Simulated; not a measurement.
# A BP sheet with a substitutional Fe in every 8 sites: bands and core levels, part 4 of 5

What would XPS and angle-resolved spectra of a BP sheet with a substitutional Fe in every 8 sites look like?

DFT, PBEsol, plane-wave PAW, default files, scalar-relativistic.

So far, gap on the path (eV): step 2 (the plain sheet) 0.868.

In doubt: the core-hole state may not be the lowest (step 5), which bears on core levels.

### Step 4. Bands, DOS and potential (continued)

The intensity has structure finer than the step of the table below, so its rows give means over 0.5 eV, whole bins alone (the curve runs from -15.3 to 1.38 eV). Peaks (eV: height): Fe L-alpha -0.53: 99.9; B K -10.62: 42.0, -3.33: 99.8, -0.33: 44.6; B K, E along x -10.62: 62.0, -3.33: 103; B K, E along y -10.62: 62.3, -3.33: 102; B K, E along z -3.62: 104, -0.33: 103.

Shapes are the site's partial DOS without matrix elements, which overweights lines from ligand s bands. Table of intensity by emission energy less the core level's binding energy, zero at the Fermi level; means over each step; 7 of 10 lines; values in % of the unpolarised maximum:

```csv
emission energy less the core level's binding energy (eV),Fe L-alpha,B K,"B K, E along x","B K, E along y","B K, E along z",P K-beta,"P K-beta, E along x"
-15.0,0.196,0.932,1.35,1.35,0.101,0.960,1.23
-14.5,0.231,1.32,1.92,1.92,0.117,1.26,1.65
-14.0,0.290,2.15,3.15,3.15,0.144,1.83,2.45
-13.5,0.402,4.42,6.54,6.53,0.203,2.98,4.10
-13.0,0.571,8.80,13.1,13.0,0.297,4.57,6.43
-12.5,0.752,13.2,19.6,19.6,0.412,5.74,8.14
-12.0,0.977,18.4,27.2,27.3,0.603,6.41,9.12
-11.5,1.34,26.2,38.7,38.9,0.985,6.80,9.67
-11.0,1.86,36.7,54.1,54.4,1.49,6.59,9.29
-10.5,1.97,38.8,57.2,57.5,1.57,5.35,7.39
-10.0,1.39,19.4,28.5,28.8,0.922,4.44,6.02
-9.5,0.927,7.00,10.2,10.3,0.512,4.78,6.48
-9.0,0.863,4.37,6.31,6.33,0.466,6.84,9.48
-8.5,1.08,5.79,8.39,8.39,0.579,12.8,18.2
-8.0,1.61,12.5,18.3,18.2,0.929,23.8,34.6
-7.5,2.17,18.5,27.1,26.9,1.40,31.9,46.5
-7.0,2.29,15.7,22.8,22.8,1.44,29.5,42.4
-6.5,2.74,17.0,24.5,24.7,1.76,28.9,40.8
-6.0,4.09,23.4,33.6,33.6,2.92,36.5,50.5
-5.5,6.99,32.1,45.9,44.8,5.53,47.2,63.8
-5.0,11.9,40.5,56.4,54.8,10.2,56.1,72.9
-4.5,15.8,53.8,68.0,65.3,28.2,63.8,73.9
-4.0,20.3,74.3,73.0,69.6,80.4,76.4,73.1
-3.5,35.1,94.3,92.8,90.6,99.5,93.9,85.2
-3.0,55.4,84.4,76.4,80.7,96.0,98.3,85.1
-2.5,67.7,63.3,45.3,53.0,91.6,86.4,61.8
-2.0,72.4,42.5,23.1,24.9,79.6,69.1,34.3
-1.5,76.5,29.7,17.7,16.3,55.1,54.0,19.4
-1.0,85.3,28.1,12.8,12.5,59.1,37.5,12.1
-0.5,95.6,39.6,15.2,15.1,88.1,32.4,10.3
0.0,52.0,22.8,6.65,6.71,52.0,20.2,7.04
0.5,12.5,1.99,1.13,1.14,3.45,7.96,3.62
1.0,5.14,0.965,0.750,0.755,1.37,4.36,2.43
```

The broadened DOS, unweighted empty DOS by E, zero at the Fermi level; read off at these points:

```csv
E (eV),"broadened DOS, unweighted empty DOS (states/eV/cell)"
-0.93,3.4e-5
-0.82,2.3e-4
-0.62,0.00570
-0.53,0.0215
-0.42,0.0680
-0.33,0.180
-0.12,0.780
-0.03,1.31
0.07,1.93
0.17,2.55
0.38,3.45
0.47,3.66
0.57,3.74
0.78,3.78
0.88,3.78
0.97,3.73
1.07,3.61
1.27,3.21
1.38,3.05
1.48,2.98
1.68,2.99
1.77,2.93
1.88,2.78
1.98,2.57
2.17,2.31
2.27,2.36
2.38,2.50
2.48,2.64
2.67,2.75
2.77,2.70
```

The spectra weight each projected shell by its atomic cross section (Dirac–Hartree–Slater) and angular factor, for unpolarised light with the analyser at 54.7° from the beam. Broadening, on top of any smearing of the DOS itself: a Gaussian of 0.45 eV and a Lorentzian of 0.05 eV plus 0.05 times the binding energy (full widths), Fermi edge at 300 K. Each atom is damped by exp[−depth/(λ cos θ)], θ = 30° from the normal, λ from the universal curve. Curves are cut 10 eV under the photon energy, above any shell that the free atom's threshold puts out of reach, or at the lower edge of the window: 11.2 eV at 21.2 eV, 15.3 eV at 40.8 eV, 15.3 eV at 1486.7 eV and 15.3 eV at 5414.7 eV. A star in tables and legends marks shells that hold the states left over by the projection (1.3 % of the filled ones), a stand-in for orbitals that the files don't project on. Dipole terms alone, which is rough above 3 keV; no background, satellites or final-state effects.

How the area divides among the shells (%):

```csv
shell,21.2 eV,40.8 eV,1486.7 eV,5414.7 eV
Fe 4s,0.1,0.2,2.0,5.3
Fe 3d,27.7,64.8,31.6,8.0
B 2s,5.0,6.3,4.1,3.5
B 2p,46.6,14.0,0.2,0.1
P 3s,0.8,5.1,39.2,70.3
P 3p,19.7,9.5,22.4,12.4
```

Cross sections used, in Mb an electron:

```csv
shell,21.2 eV,40.8 eV,1486.7 eV,5414.7 eV
Fe 4s,0.051,0.058,3.2e-4,2.0e-5
Fe 3d,0.89,1.5,3.9e-4,2.3e-6
B 2s,0.80,0.48,1.4e-4,2.8e-6
B 2p,1.6,0.36,2.4e-6,1.4e-8
P 3s,0.075,0.21,7.5e-4,3.1e-5
P 3p,0.40,0.15,1.6e-4,2.0e-6
```

The largest force component on a free atom is 0.018 eV/Å, so the atoms are at rest for these settings too. At the Fermi level the DOS is 2.64 states/eV a cell, and on the broadened curves Fe 3d holds 50 % of the total there.

### Step 5. Core holes

XPS shifts tell sites apart. Each chosen atom gets a core hole in a self-consistent pass of its own.

Contents of input.yaml:

```yaml
crystal:
  lattice:
    - [6.42, 0.0, 0.0]
    - [-3.21, 5.5598830923, 0.0]
    - [0.0, 0.0, 14.628295004]
  atoms:
    - { symbol: Fe_h, position: [0.1819681433, 0.3173450691, 0.5402762558], spin: 3.0 }
    - { symbol: B_h, position: [0.1633414868, 0.8329484008, 0.4728264955] }
    - { symbol: P_h, position: [0.8291541528, 0.6701937801, 0.473707969] }
    - { symbol: B_h, position: [0.6619853674, 0.8373933109, 0.4798853655] }
    - { symbol: P, position: [0.8319947336, 0.1715149469, 0.4917220759], spin: 0.3 }
    - { symbol: P, position: [0.3278746807, 0.6673283027, 0.4917174797], spin: 0.3 }
    - { symbol: B, position: [0.6663608808, 0.3360092511, 0.472780326] }
    - { symbol: P_h, position: [0.3339764256, 0.1652982834, 0.4554933008], spin: 0.3 }
magnetization:
  spin_polarized: true
kpoints:
  mp_grid: { grid: [12, 12, 1] }
scf:
  occupations: { method: fermi_dirac, width: 0.03 }
  n_extra_bands: 8
hamiltonian:
  xc: pbesol
  pseudopotentials: { kind: paw }
output:
  forces: true
  write_potential: true
  volumetric_format: []
  core_levels:
    shells: { Fe_h: "2p", P_h: "2p", B_h: "1s" }
    counted_from: fermi_level
efield:
  axis: 3
  dipole_correction: true
```

On the command line:

```sh
> dft run input.yaml --threads 4 --pin off --max-ram 6144MiB --backend cpu --events-out ev --progress --plain --runs-dir out
```

Numbers of over 12 decimals in the logs are rounded to 6 here.

What it wrote:

```text
[...]
Crystal: 8 atoms, lattice volume = 522.149 Å³
Basis set: ecut = 420 eV, 10321 PW (Γ), exchange–correlation on 90×90×200 points (8 copies of the dense FFT grid, shifted against one another)
Bands: 31, of which v1, the nominal top of the filled ones, is band 23 counted from 1 (22 counted from 0)
Symmetry: 1 space group operations
k-points: 74 of 144 (time reversal used)
[...]
Starting moments: Σ|m| = 3.9 μB on 4 of 8 sites
[...]
SCF iter   1: F=—  HF=-7867.546561 eV  |F-HF|=—  |Δ(HF+E_count)|=         —  Δρ=4.39e-2 (↑1.96e-2 ↓4.39e-2)  dr2=1.67e1  dr2_m=2.68e0  M=1.450 μB ∫|m|=1.903 μB  β_m=0.30  ethr=3.10e-3  p=-0.000 e·Å  D=-3.59e-7 V/Å  ΔV_dip=0.00 eV  dr2_dipole=1.76e-2  V_vac-E_F(+/−)=7.44/7.44 eV  ⟨swp⟩=12.6  Hψ=32794  notcnv=0
[...]
SCF iter   9: F=—  HF=-7863.988540 eV  |F-HF|=—  |Δ(HF+E_count)|=   5.72e-3  Δρ=2.74e-3 (↑2.38e-3 ↓2.74e-3)  dr2=1.15e-3  dr2_m=3.13e-2  M=1.714 μB ∫|m|=2.101 μB  β_m=1.20  ethr=5.06e-6  p=0.138 e·Å  D=4.79e-2 V/Å  ΔV_dip=-0.70 eV  dr2_dipole=1.80e-5  V_vac-E_F(+/−)=4.32/5.02 eV  ⟨swp⟩=2.4  Hψ=6702  notcnv=0  defer=341
[...]
spin-set hold released at iteration 9 (site moments contracting): the magnetisation degrees of freedom join the quasi-Newton model from the next iteration; the mixer history was flushed
SCF iter  10: F=—  HF=-7863.990115 eV  |F-HF|=—  |Δ(HF+E_count)|=   1.57e-3  Δρ=7.36e-4 (↑2.89e-4 ↓7.36e-4)  dr2=2.66e-3  dr2_m=6.77e-4  M=1.646 μB ∫|m|=2.063 μB  β_m=0.36  ethr=2.55e-6  p=0.138 e·Å  D=4.78e-2 V/Å  ΔV_dip=-0.70 eV  dr2_dipole=3.76e-5  V_vac-E_F(+/−)=4.32/5.02 eV  ⟨swp⟩=2.3  Hψ=8501  notcnv=0  defer=335
[...]
SCF iter  24: F=-7864.015123 eV  HF=-7864.015123 eV  |F-HF|=1.79e-9  |Δ(HF+E_count)|=  7.56e-10  Δρ=5.28e-7 (↑5.07e-7 ↓5.28e-7)  dr2=1.75e-9  dr2_m=1.00e-9  M=1.075 μB ∫|m|=1.487 μB  ethr=2.43e-11  p=0.139 e·Å  D=4.81e-2 V/Å  ΔV_dip=-0.70 eV  dr2_dipole=1.76e-10  V_vac-E_F(+/−)=4.31/5.01 eV  ⟨swp⟩=7.9  Hψ=30616  notcnv=0
SCF 1 converged in 24 iterations: F = -7864.015123 eV  dr2 = 1.75e-9
[...]
── core hole 1/5: 2p of Fe_h 0 ──
── 2p of Fe_h 0: 707.539 eV over the cell without the hole, in 13 iterations ──
── core hole 2/5: 1s of B_h 1 ──
── 1s of B_h 1: 186.023 eV over the cell without the hole, in 14 iterations ──
── core hole 3/5: 2p of P_h 2 ──
── 2p of P_h 2: 128.877 eV over the cell without the hole, in 15 iterations ──
── core hole 4/5: 1s of B_h 3 ──
── 1s of B_h 3: 186.048 eV over the cell without the hole, in 13 iterations ──
── core hole 5/5: 2p of P_h 7 ──
── 2p of P_h 7: 128.354 eV over the cell without the hole, in 13 iterations ──
SCF converged after 24 iterations
[...]
Magnetization: 1.0753 μB (23.0376 up, 21.9624 down)
Absolute magnetization: 1.4887 μB (∫|ρ↑−ρ↓|, with the PAW one-centre terms)
[...]
Per-site moments (μB) at R_I (Å): [(0.888118, 0.857930), (-0.013489, 0.765724), (0.018797, 0.766541), (-0.017522, 0.767763), (-0.00761657, 0.765713), (-0.00761363, 0.765724), (-0.013482, 0.765713), (0.00725943, 0.769462)]
Free energy (F): -7864.015123 eV
[...]
Internal energy: -7864.009591 eV  (E = F + TS)
E sigma→0 (E₀):  -7864.012357 eV
Entropy (-TS):   -0.005533 eV (-0.692 meV/atom)
Fermi energy:    -1.888225 eV
Dipole field:    D = 0.048116 V/Å  (p = 0.138843 e·Å, saw-weighted, corrected)
Work function:   Φ+ = 4.3074 eV   Φ− = 5.0113 eV
[...]
--- Forces (eV/Å), atoms counted from 1 ---
  atom   1  Fe_h    -0.00761028     0.00488967    -0.01804014
  atom   2  B_h      0.00977905    -0.00499897    -0.00123710
  atom   3  P_h     -0.00997857     0.00572216     0.00242943
  atom   4  B_h      0.00911000    -0.00498797     0.00635949
  atom   5  P        0.00906271     0.01462159     0.00634997
  atom   6  P       -0.01016446    -0.01563031     0.00731378
  atom   7  B        0.00812801    -0.00679399     0.00087516
  atom   8  P_h     -0.00831759     0.00717264    -0.00411645
  max |Σ_I F_I| component: 6.59e-5 eV/Å
--- Band table (eV; the first three rows and the last of 148) ---
  k-point 0 ↑: bands = [... 19 lower, -3.5097, -2.7677, -2.4386, -2.2155, -1.0921, -0.7823, -0.6374, 0.3399, ... 4 higher]
  k-point 1 ↑: bands = [... 19 lower, -3.5181, -2.7697, -2.5174, -2.2047, -1.0800, -0.7014, -0.6386, 0.3114, ... 4 higher]
  k-point 2 ↑: bands = [... 19 lower, -3.5516, -2.8227, -2.6019, -2.2134, -1.0857, -0.7535, -0.4690, 0.2614, ... 4 higher]
  k-point 73 ↓: bands = [... 19 lower, -3.5614, -2.4764, -2.3149, -1.4732, -1.3494, -0.3822, 0.6536, 0.6910, ... 4 higher]
--- Core levels from the Fermi level (as output.core_levels.counted_from types it; a hole's nearest image at 6.4 Å) ---
  atom         alike  shell      binding/eV   shift/eV difference/eV images/eV   SCF
  Fe_h 0           1     2p         707.539     +0.000       707.539         –    13
  B_h 1            1     1s         186.023     +0.000       186.023         –    14
  P_h 2            1     2p         128.877     +0.000       128.877         –    15
  B_h 3            1     1s         186.048     +0.025       186.048         –    13
  P_h 7            1     2p         128.354     -0.523       128.354         –    13
  the dataset of Fe_h with a 2p hole: scattering error 0.001 eV; free atom: scalar-relativistic, large and small components
  the two lines of Fe_h's 2p: 2p1/2 +8.127 eV and 2p3/2 -4.064 eV off its levels, 1 : 2 in strength
  the dataset of B_h with a 1s hole: scattering error 0.000 eV (0.000 eV in the local channel); free atom: scalar-relativistic, large and small components
  the dataset of P_h with a 2p hole: scattering error 0.002 eV (0.000 eV in the local channel); free atom: scalar-relativistic, large and small components
  the two lines of P_h's 2p: 2p1/2 +0.581 eV and 2p3/2 -0.291 eV off its levels, 1 : 2 in strength
  Fe_h 0 2p: stability_check_not_made
  B_h 1 1s: stability_check_not_made
  P_h 2 2p: stability_check_not_made
  B_h 3 1s: stability_check_not_made
  P_h 7 2p: stability_check_not_made
```

Wall time 10 min (4 threads of Arm Neoverse V2, shared host); peak memory 2.3 GiB.

This step gave:

- smearing term TS: 0.005533 eV
- site moments: 0.8881, -0.01349, 0.01880, -0.01752, -0.007617, -0.007614, -0.01348, 0.007259 μB

Levels are total-energy differences with one electron taken from the core. The electron goes to the Fermi level, so the difference is a binding energy from E_F. The hole's nearest image is 6.4 Å away.

```csv
atom,region,shell,level (eV),shift (eV),"potential at nucleus, shift (V)",j lines (eV),doubts
Fe1,centre,2p,707.54,-,+0.00,715.67 / 703.48,stability check not made
B2,next shell,1s,186.02,-0.02,-0.04,-,stability check not made
P3,far,2p,128.88,+0.52,+0.17,129.46 / 128.59,stability check not made
B4,next shell,1s,186.05,+0.00,+0.00,-,stability check not made
P8,centre,2p,128.35,+0.00,+0.00,128.94 / 128.06,stability check not made
```

Levels of p, d and f shells are means over their two j lines, weighted by degeneracy; the splitting comes from the atom's own solve. Shifts count from the last listed atom of each element. A higher potential at the nucleus binds core electrons more tightly, so that column is a rough initial-state shift.

The B 1s lines of the listed atoms alone (other atoms of the cell aren't counted), as Gaussians 0.8 eV wide, no depth weighting. The intensity by B 1s level; read off at these points:

B 1s level (eV), intensity (%) and a bar:
```
   184.60          0 
   184.70          0 
   184.80          0 
   184.90          0 
   185.00          1 
   185.10          2 #
   185.20          5 #
   185.30         10 ###
   185.40         17 #####
   185.50         29 #########
   185.60         44 #############
   185.70         61 ##################
   185.80         79 ########################
   185.90         92 ############################
   186.00         99 ##############################
   186.04        100 ##############################
   186.10         98 #############################
   186.20         89 ###########################
   186.30         74 ######################
   186.40         56 #################
   186.50         39 ############
   186.60         25 ########
   186.70         15 ####
   186.80          8 ##
   186.90          4 #
   187.00          2 #
   187.10          1 
   187.20          0 
   187.30          0 
   187.40          0 
   187.50          0
```

The P 2p lines of the listed atoms alone (other atoms of the cell aren't counted), as Gaussians 0.5 eV wide, no depth weighting. The intensity by P 2p level; read off at these points:

P 2p level (eV), intensity (%) and a bar:
```
   127.10          0 
   127.20          0 
   127.30          0 
   127.40          1 
   127.50          2 #
   127.60          8 ##
   127.70         19 ######
   127.80         39 ############
   127.90         63 ###################
   128.00         82 #########################
   128.10         89 ###########################
   128.20         85 #########################
   128.30         80 ########################
   128.40         83 #########################
   128.50         93 ############################
   128.60        100 ##############################
   128.62        100 ##############################
   128.70         97 #############################
   128.80         86 ##########################
   128.90         71 #####################
   129.00         57 #################
   129.10         46 ##############
   129.20         41 ############
   129.30         42 #############
   129.40         45 #############
   129.50         43 #############
   129.60         34 ##########
   129.70         22 #######
   129.80         12 ###
   129.90          5 #
   130.00          2 
   130.10          0 
   130.20          0 
   130.30          0 
   130.40          0
```

The cell carries a net spin moment of 1.08 μB and an absolute one of 1.49 μB.

(Continued in part 5 of 5.)

[Logs are printed without paths, hosts, clocks, repeated set-up lines and the standing remarks that a program may print on its own settings, such as how far it seeks lower states.]

[Hosts, paths, dates, database ids (printed as entryN), source tags and the programs' standing remarks are cut or masked in the printed files.]

[Maps of the electrostatic potential energy from the program leave out the sawtooth potential of an applied field or a dipole correction, so their vacuum need not be flat; work functions include it.]
